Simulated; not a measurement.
# 3-layer puckered SnS (AB) in a perpendicular field

Aim: how the 3-layer puckered SnS (AB) screens a field along its normal, and what the field does to its bands. A positive field points along +c.

Method: plane-wave DFT, PBE-D3(BJ), built-in PAW.

This is a report of a sequence of runs, with most program output left out.

### 1. The structure

The cell holds 12 atoms: 6 Sn and 6 S. Its edges and angles: a = 4.300 Å, b = 4.080 Å, c = 58.813 Å, α = 90.0°, β = 90.0°, γ = 90.0°. Regions: layer 1: puckered SnS, 4 atoms (2 Sn and 2 S); layer 2: puckered SnS, 4 atoms (2 Sn and 2 S); layer 3: puckered SnS, 4 atoms (2 Sn and 2 S). Vacuum lies along c.

### 2. Relaxation

The starting cell is a guess, so the in-plane lattice and the atoms are relaxed first, with the slab cut off from its images along the normal.

input.yaml

```yaml
crystal:
  lattice:
    - [4.3, 0.0, 0.0]
    - [0.0, 4.08, 0.0]
    - [0.0, 0.0, 58.8128000009]
  atoms:
    - { symbol: Sn, position: [0.06, 0.0, 0.3817196257] }
    - { symbol: S, position: [0.44, 0.5, 0.3834199358] }
    - { symbol: S, position: [0.94, 0.0, 0.4248666957] }
    - { symbol: Sn, position: [0.56, 0.5, 0.4265670058] }
    - { symbol: Sn, position: [0.06, 0.5, 0.4775763099] }
    - { symbol: S, position: [0.44, 0.0, 0.4792766201] }
    - { symbol: S, position: [0.94, 0.5, 0.5207233799] }
    - { symbol: Sn, position: [0.56, 0.0, 0.5224236901] }
    - { symbol: Sn, position: [0.06, 0.0, 0.5734329942] }
    - { symbol: S, position: [0.44, 0.5, 0.5751333043] }
    - { symbol: S, position: [0.94, 0.0, 0.6165800642] }
    - { symbol: Sn, position: [0.56, 0.5, 0.6182803743] }
  periodic: [true, true, false]
kpoints:
  mp_grid: { grid: [8, 8, 1] }
hamiltonian:
  xc: pbe
  dispersion: d3bj
scf:
  occupations: { method: fermi_dirac, width: 0.05 }
  convergence: { dr2_threshold: 1.0e-09 }
relax:
  f_tol: 0.004
  max_steps: 90
  cell: {}
output:
  write_potential: true
  write_density: true
  volumetric_format: npy
```

Started as:

```
$ dft run input.yaml --threads 4 --pin off --max-ram 6144MiB --backend cpu --events-out ev --progress --plain --runs-dir out
```

The job ended after 4.3 min (4 threads of Intel Xeon Platinum 8559C (Emerald Rapids), shared host; peak memory 2.6 GiB).

Relaxation path:

```csv
step,energy less that of the first step (eV),largest force component (eV/Å),volume (Å³)
1,0.0000,0.6659,1031.81
2,-0.4613,0.2613,1027.34
3,-0.5070,0.0742,1011.62
4,-0.5098,0.0856,996.39
5,-0.5252,0.0431,990.43
6,-0.5260,0.0114,985.93
7,-0.5264,0.0039,989.41
8,-0.5264,0.0026,989.74
9*,-0.5244,0.0028,989.74
```

Relaxation steps marked * repeat the geometry before them on a plane-wave basis chosen anew for their cell, so energy and pressure can jump there.

The run keeps the 4 symmetry operations that it works with, so distortions that break them were not tested.

```csv
cell as run,before,after,change
a (Å),4.300,4.168,-3.1 %
b (Å),4.080,4.037,-1.0 %
```

The atoms that moved most (Å, along periodic axes as changes of fractional coordinates times the final cell, across vacuum about the mean position):

```csv
atom,dx,dy,dz,length
Sn1,-0.139,0.000,-0.137,0.196
Sn12,-0.139,0.000,0.137,0.196
Sn4,-0.111,0.000,0.127,0.169
Sn9,-0.111,0.000,-0.127,0.169
Sn5,-0.095,0.000,-0.136,0.166
Sn8,-0.095,0.000,0.136,0.166
S10,0.114,0.000,0.093,0.147
S3,0.114,0.000,-0.093,0.147
```

Final coordinates:

```cif
data_structure
_symmetry_space_group_name_H-M 'P 1'
_symmetry_Int_Tables_number 1
_cell_length_a 4.1681
_cell_length_b 4.0375
_cell_length_c 58.8128
_cell_angle_alpha 90.000
_cell_angle_beta 90.000
_cell_angle_gamma 90.000
_cell_volume 989.74
loop_
_atom_site_label
_atom_site_type_symbol
_atom_site_fract_x
_atom_site_fract_y
_atom_site_fract_z
_atom_site_occupancy
Sn1 Sn 0.02658 0.00000 0.37938 1
S2 S 0.46673 0.50000 0.38476 1
S3 S 0.96739 0.00000 0.42329 1
Sn4 Sn 0.53330 0.50000 0.42873 1
Sn5 Sn 0.03717 0.50000 0.47527 1
S6 S 0.46883 0.00000 0.48059 1
S7 S 0.96883 0.50000 0.51941 1
Sn8 Sn 0.53717 0.00000 0.52473 1
Sn9 Sn 0.03330 0.00000 0.57127 1
S10 S 0.46739 0.50000 0.57671 1
S11 S 0.96673 0.00000 0.61524 1
Sn12 Sn 0.52658 0.50000 0.62062 1
```

The lattice constant a goes from 4.300 to 4.168 Å.

### 3. Atoms held, field 0, start network

A sawtooth potential applies the field, turning back in the middle of the vacuum. With the dipole correction the typed value is the field outside the slab. The induced dipole is small, so the SCF threshold is tight.

The cell differs from the one that the last finished run ended in (c 58.813 → 32.188 Å).

input.yaml

```yaml
crystal:
  lattice:
    - [4.1681088486, 0.0, 0.0]
    - [0.0, 4.0374774562, 0.0]
    - [0.0, 0.0, 32.1875560123]
  atoms:
    - { symbol: Sn, position: [0.0265839505, 0.0, 0.2796111639] }
    - { symbol: S, position: [0.466725242, 0.5, 0.2894278508] }
    - { symbol: S, position: [0.967387515, 0.0, 0.3598425615] }
    - { symbol: Sn, position: [0.5333043586, 0.5, 0.369784547] }
    - { symbol: Sn, position: [0.0371694024, 0.5, 0.4548075984] }
    - { symbol: S, position: [0.4688295315, 0.0, 0.4645386102] }
    - { symbol: S, position: [0.9688295315, 0.5, 0.5354613898] }
    - { symbol: Sn, position: [0.5371694024, 0.0, 0.5451924016] }
    - { symbol: Sn, position: [0.0333043586, 0.0, 0.630215453] }
    - { symbol: S, position: [0.467387515, 0.5, 0.6401574385] }
    - { symbol: S, position: [0.966725242, 0.0, 0.7105721492] }
    - { symbol: Sn, position: [0.5265839505, 0.5, 0.7203888361] }
kpoints:
  mp_grid: { grid: [10, 12, 1] }
  band_path:
    path:
      - [0, 0, 0]
      - [0.5, 0, 0]
      - [0.5, 0.5, 0]
      - [0, 0, 0]
      - [0, 0.5, 0]
      - [0.5, 0.5, 0]
    npoints: 16
hamiltonian:
  xc: pbe
  dispersion: d3bj
scf:
  occupations: { method: fermi_dirac, width: 0.05 }
  convergence: { dr2_threshold: 1.0e-10 }
efield:
  axis: 3
  dipole_correction: true
  ramp_position: 0.97
  ramp_width: 0.06
  amplitude: 0
output:
  dos: { projected: true, e_range: [-6, 5] }
  bader: true
  write_potential: true
  write_density: true
  volumetric_format: npy
  elf: true
```

It took 71 s on 4 threads; peak memory 2.7 GiB.

Numbers from this step:

```yaml
dipole_along_the_normal: -2.11e-9 e·Å
gap_along_the_path: 0.9529 eV
smallest_direct_gap_along_the_path: 1.033 eV
ionisation_energy_upper_face: 4.387 eV
electron_affinity_upper_face: 3.434 eV
gap_the_smaller_of_path_and_mesh: 0.9529 eV
```

Running mean over a fixed 2.5 Å (it still follows the layers) of the planar mean; the ramp of the sawtooth is left out. Table of electron's electrostatic potential energy less the Fermi level by z:

```csv
z (Å),electron's electrostatic potential energy less the Fermi level (eV)
4,3.92
5,3.91
6,3.87
7,3.13
8,-0.0214
9,-3.06
10,-3.23
11,-3.15
12,-3.11
13,-1.28
14,-2.16
15,-3.16
16,-3.52
17,-3.08
18,-2.62
19,-1.15
20,-2.92
21,-3.05
22,-3.43
23,-3.12
24,-0.822
25,2.70
26,3.83
27,3.91
28,3.92
```

The density of states has structure finer than the step of the table below, so its rows give means over 0.25 eV, whole bins alone (the curve runs from -6 to 2.38 eV). Peaks (eV: height): -3.960: 10.8, -2.910: 11.4, -2.500: 16.0, -1.400: 10.1, -1.200: 11.0, -1.010: 14.9, 1.550: 9.74.

Table of density of states by energy, zero at the Fermi level of the run, which the smearing sets inside the gap; means over each step:

energy (eV), density of states (states/eV a cell) and a bar:
```
    -5.75        1.1 ##
    -5.50        1.7 ####
    -5.25        3.8 ########
    -5.00        5.2 ###########
    -4.75        4.6 ##########
    -4.50        6.0 #############
    -4.25        6.6 ##############
    -4.00        9.3 ####################
    -3.75        8.5 ##################
    -3.50        8.7 ###################
    -3.25        8.8 ###################
    -3.00        9.6 #####################
    -2.75        9.7 #####################
    -2.50       14.0 ##############################
    -2.25        7.8 #################
    -2.00        5.5 ############
    -1.75        5.3 ###########
    -1.50        8.5 ##################
    -1.25        8.2 ##################
    -1.00       10.8 #######################
    -0.75        2.1 #####
    -0.50        0.2 
    -0.25        0.0 
     0.00        0.0 
     0.25        0.0 
     0.50        0.3 #
     0.75        1.2 ###
     1.00        5.4 ############
     1.25        5.0 ###########
     1.50        8.7 ###################
     1.75        6.4 ##############
     2.00        7.3 ################
     2.25        8.0 #################
```

Projected DOS per atom over height of the atomic layer and energy from the Fermi level. Layers: SnS SnS SnS SnS SnS SnS from below.

Ten even steps from '_' (0.00 states/eV) to '@' (1.04 states/eV), each cell a mean:
```
**++++++++**
++========++
++++++++++++
----====----
____________
____________
____________
____________
++++====++++
##********##
==++++++++==
============
@@@@%%%%@@@@
##%%%%%%%%##
##**####**##
##********##
####****####
++++++++++++
::--====--::
--========--
....::::....
____________
```
Columns: height of the atomic layer (Å) from 9.16 to 23.0 (not evenly spaced); rows upwards: energy from the Fermi level (eV) from -5.96 to 2.32.

The electronic bands at the labelled points (eV, zero at the Fermi level of the run, which the smearing sets inside the gap):

```csv
point,band 57,band 58,band 59,band 60,band 61,band 62,band 63,band 64
Γ,-2.40,-1.02,-0.87,-0.86,0.48,1.49,2.58,2.64
halfway,-1.22,-1.22,-0.98,-0.77,0.96,1.08,1.52,1.90
X,-0.97,-0.97,-0.73,-0.73,0.99,0.99,1.31,1.31
halfway,-1.98,-1.98,-1.57,-1.57,1.43,1.43,2.18,2.18
S,-2.30,-2.30,-2.20,-2.20,2.32,2.32,2.49,2.49
halfway,-1.72,-1.05,-1.03,-0.90,1.02,1.46,1.58,1.95
Γ,-2.40,-1.02,-0.87,-0.86,0.48,1.49,2.58,2.64
halfway,-1.41,-1.30,-1.14,-1.06,1.03,1.40,1.80,1.80
Y,-1.06,-1.06,-0.59,-0.59,1.03,1.03,1.20,1.20
halfway,-2.00,-2.00,-1.81,-1.81,1.45,1.45,2.16,2.16
S,-2.30,-2.30,-2.20,-2.20,2.32,2.32,2.49,2.49
```

Valence density in the ca plane at fractional y = 0.000, with atoms of Sn and S within 0.2 Å of it. It is the smooth field of the valence electrons, not physical close to the nuclei.

Values in units of 1e0 e/Å³, 6 rows by 16 columns, each cell a mean:
```
0.0 0.0 0.0 0.0 0.0 0.0 0.1 1.8 2.8 0.5 0.8 0.6 0.1 0.1 0.1 0.1
0.0 0.0 0.0 0.0 0.0 0.0 0.0 0.2 0.2 0.1 0.5 0.2 0.1 0.3 0.3 0.2
0.0 0.0 0.0 0.0 0.0 0.0 0.0 0.0 0.1 0.0 0.1 0.1 0.1 0.8 0.9 0.6
0.0 0.0 0.0 0.0 0.0 0.0 0.0 0.1 0.1 0.0 0.1 0.0 0.1 0.8 0.8 0.4
0.0 0.0 0.0 0.0 0.0 0.0 0.1 0.7 1.0 0.2 0.4 0.2 0.1 0.3 0.4 0.1
0.0 0.0 0.0 0.0 0.0 0.0 0.1 4.2 6.8 0.5 0.9 0.6 0.1 0.1 0.1 0.0
```
Columns run along c (16.0 Å, from fractional 0.04 to 0.53 of the cell), rows up along a (4.2 Å). Atoms in or near the plane, at fractional coordinates: Sn at (0.28, 0.03), S at (0.36, 0.97), S at (0.46, 0.47).

Electrostatic potential energy in the ca plane at fractional y = 0.000, with atoms of Sn and S within 0.2 Å of it. With pseudopotentials it is smooth inside the atoms' cores, unlike the true potential.

Ten even steps from '0' (-31 eV) to '9' (7 eV), each cell a mean:
```
99999999999999999986489747710103899999999999
99999999999999999998544468850016999999999998
99999999999999999999876789986678999999889987
99999999999999999999999999999999999985347874
99999999999999999999999999999999999950003774
99999999999999999999999999999999999830101774
99999999999999999999988999999999999850003785
99999999999999999998766789999999999984237898
99999999999999999997544468987789999998889999
99999999999999999986499747861127999999999999
99999999999999999985699946720003899999999999
```
Columns run along c (16.0 Å, from fractional 0.04 to 0.53 of the cell; values clipped at the 3rd and 97th percentile), rows up along a (4.2 Å). Atoms in or near the plane, at fractional coordinates: Sn at (0.28, 0.03), S at (0.36, 0.97), S at (0.46, 0.47).

ELF in the ca plane at fractional y = 0.000, with atoms of Sn and S within 0.2 Å of it. It is the smooth field of the valence electrons, not physical close to the nuclei.

Values, 6 rows by 16 columns, each cell a mean:
```
0.00 0.00 0.00 0.00 0.04 0.45 0.79 0.37 0.22 0.58 0.48 0.75 0.13 0.11 0.12 0.06
0.00 0.00 0.00 0.00 0.01 0.10 0.42 0.43 0.24 0.32 0.73 0.51 0.11 0.66 0.65 0.23
0.00 0.00 0.00 0.00 0.00 0.00 0.02 0.06 0.06 0.05 0.18 0.09 0.31 0.75 0.66 0.42
0.00 0.00 0.00 0.00 0.00 0.01 0.07 0.14 0.12 0.05 0.13 0.07 0.29 0.68 0.60 0.44
0.00 0.00 0.00 0.00 0.01 0.18 0.54 0.37 0.24 0.31 0.73 0.53 0.11 0.62 0.67 0.21
0.00 0.00 0.00 0.00 0.05 0.50 0.77 0.24 0.11 0.56 0.58 0.80 0.13 0.14 0.16 0.04
```
Columns run along c (16.0 Å, from fractional 0.04 to 0.53 of the cell), rows up along a (4.2 Å). Atoms in or near the plane, at fractional coordinates: Sn at (0.28, 0.03), S at (0.36, 0.97), S at (0.46, 0.47).

The gap is 0.95 eV, with the valence edge 4.39 eV and the conduction edge 3.43 eV under the upper vacuum level.

### 4. Single point, field 0.1 V/Å

input.yaml: that of step 3 with these lines changed.

```diff
@@ -40,6 +40,4 @@
   ramp_width: 0.06
-  amplitude: 0
+  amplitude: 0.1
 output:
-  dos: { projected: true, e_range: [-6, 5] }
-  bader: true
   write_potential: true
@@ -47,2 +45 @@
   volumetric_format: npy
-  elf: true
```

The job ended after 56 s (4 threads; peak memory 2.2 GiB).

The dipole is 0.149 e·Å, and the gap 0.946 eV.

### 5. Atoms held, field -0.1 V/Å

input.yaml: that of step 4 with these lines changed.

```diff
@@ -40,3 +40,3 @@
   ramp_width: 0.06
-  amplitude: 0.1
+  amplitude: -0.1
 output:
```

The job ended after 56 s (4 threads; peak memory 2.2 GiB; 3.7 min of CPU time).

The dipole is -0.149 e·Å, and the gap 0.946 eV.

### 6. Atoms held, field 0.2 V/Å

input.yaml: that of step 5 with these lines changed.

```diff
@@ -40,3 +40,3 @@
   ramp_width: 0.06
-  amplitude: -0.1
+  amplitude: 0.2
 output:
```

The job ended after 56 s (4 threads; peak memory 2.2 GiB; 3.7 min of CPU time).

The dipole is 0.297 e·Å, and the gap 0.926 eV.

### 7. Atoms held, field -0.2 V/Å

input.yaml: that of step 6 with these lines changed.

```diff
@@ -40,3 +40,3 @@
   ramp_width: 0.06
-  amplitude: 0.2
+  amplitude: -0.2
 output:
```

Run time: 57 s. Hardware: 4 threads; peak memory 2.2 GiB.

The dipole is -0.297 e·Å, and the gap 0.926 eV.

### 8. Atoms held, field 0.35 V/Å

input.yaml: that of step 7 with these lines changed.

```diff
@@ -38,6 +38,8 @@
   dipole_correction: true
-  ramp_position: 0.97
-  ramp_width: 0.06
-  amplitude: -0.2
+  ramp_position: 0.9535
+  ramp_width: 0.0929
+  amplitude: 0.35
 output:
+  dos: { projected: true, e_range: [-6, 5] }
+  bader: true
   write_potential: true
@@ -45 +47,2 @@
   volumetric_format: npy
+  elf: true
```

Elapsed: 78 s, on 4 threads; peak memory 2.6 GiB.

The dipole is 0.520 e·Å, and the gap 0.874 eV.

### 9. Response, atoms held

This step: plane-wave DFT, PBE-D3(BJ), built-in PAW; response to a field along the normal, atoms held.

The dipoles give the slope, and the difference of two potentials shows where the field is screened.

Numbers from this step:

```
equivalent conductor thickness p/(ε₀AE) : 15.97 Å
distance between the outer atoms        : 14.19 Å
```

Dipole of the cell against applied field:

```csv
applied field (V/Å),dipole of the cell (e·Å)
-0.200,-0.297
-0.100,-0.149
0.000,0
0.100,0.149
0.200,0.297
0.350,0.520
```

Local field over the applied field, running mean. From the potentials at -0.1 and 0.1 V/Å; running mean over 2.5 Å. Local field over applied field against z:

z (Å), local field over applied field and a bar:
```
        5      0.992 ##############################
        6      0.945 ############################
        7      0.738 ######################
        8      0.375 ##########
        9      0.111 ##
       10      0.058 
       11      0.051 
       12      0.072 #
       13      0.092 #
       14      0.089 #
       15      0.051 
       16      0.063 
       17      0.048 
       18      0.085 #
       19      0.092 #
       20      0.080 #
       21      0.047 
       22      0.063 
       23      0.083 #
       24      0.313 ########
       25      0.674 ####################
       26      0.923 ############################
       27      0.988 ##############################
       28      0.999 ##############################
```

Electrons, planar mean, per unit field. Induced electron density against z:

z (Å), induced electron density (e/Å³ per V/Å) and a bar from the least value:
```
      4.5    0.00001 ###############
      5.0    0.00004 ###############
      5.5    0.00010 ###############
      6.0    0.00027 ################
      6.5    0.00068 #################
      7.0    0.00156 #####################
      7.5    0.00298 ###########################
      8.0    0.00365 ##############################
      8.5    0.00169 ######################
      9.0   -0.00035 #############
      9.5   -0.00068 ############
     10.0    0.00059 #################
     10.5   -0.00015 ##############
     11.0   -0.00043 #############
     11.5    0.00103 ###################
     12.0   -0.00008 ##############
     12.5   -0.00119 ##########
     13.0   -0.00081 ###########
     13.5    0.00074 ##################
     14.0    0.00118 ####################
     14.5    0.00016 ###############
     15.0   -0.00087 ###########
     15.5    0.00024 ################
     16.0    0.00012 ###############
     16.5   -0.00037 #############
     17.0    0.00059 #################
     17.5    0.00040 ################
     18.0   -0.00089 ###########
     18.5   -0.00115 ##########
     19.0    0.00024 ################
     19.5    0.00128 ####################
     20.0    0.00064 #################
     20.5   -0.00092 ###########
     21.0   -0.00010 ##############
     21.5    0.00045 ################
     22.0   -0.00042 #############
     22.5    0.00002 ###############
     23.0    0.00089 ##################
     23.5   -0.00088 ###########
     24.0   -0.00319 #
     24.5   -0.00345 
     25.0   -0.00205 ######
     25.5   -0.00094 ###########
     26.0   -0.00039 #############
     26.5   -0.00015 ##############
     27.0   -0.00005 ##############
     27.5   -0.00002 ###############
     28.0   -0.00001 ###############
```

The smaller of the gaps on the path and on the k-mesh, counted as 0 under 0.03 eV. Table of gap by applied field:

```csv
applied field (V/Å),gap (eV)
-0.200,0.926
-0.100,0.946
0.000,0.953
0.100,0.946
0.200,0.926
0.350,0.874
```

By hand: between -0.1 and 0.1 V/Å the dipole changes by 0.2970 e·Å, a slope of 1.485 e·Å²/V. A perfect conductor of thickness t has p = ε₀AEt, so t = 180.95 × 1.485 / 16.829 = 15.97 Å (e/ε₀ = 180.95 V·Å, A in Å²).

The induced dipole is that of a conductor 15.97 Å thick.

(Part 1 of 2 ends here.)

[Logs are printed without paths, hosts, clocks, repeated set-up lines and the standing remarks that a program may print on its own settings, such as how far it seeks lower states.]

[Hosts, paths, dates, database ids (printed as entryN), source tags and the programs' standing remarks are cut or masked in the printed files.]

[Maps of the electrostatic potential energy from the program leave out the sawtooth potential of an applied field or a dipole correction, so their vacuum need not be flat; planar profiles and work functions include it.]

[The density of states shown here was stored with 400 of the rows of the run's finer table, so its peaks can read low, often by over a quarter, or be missed, and its means over a window can be off by a tenth or more.]
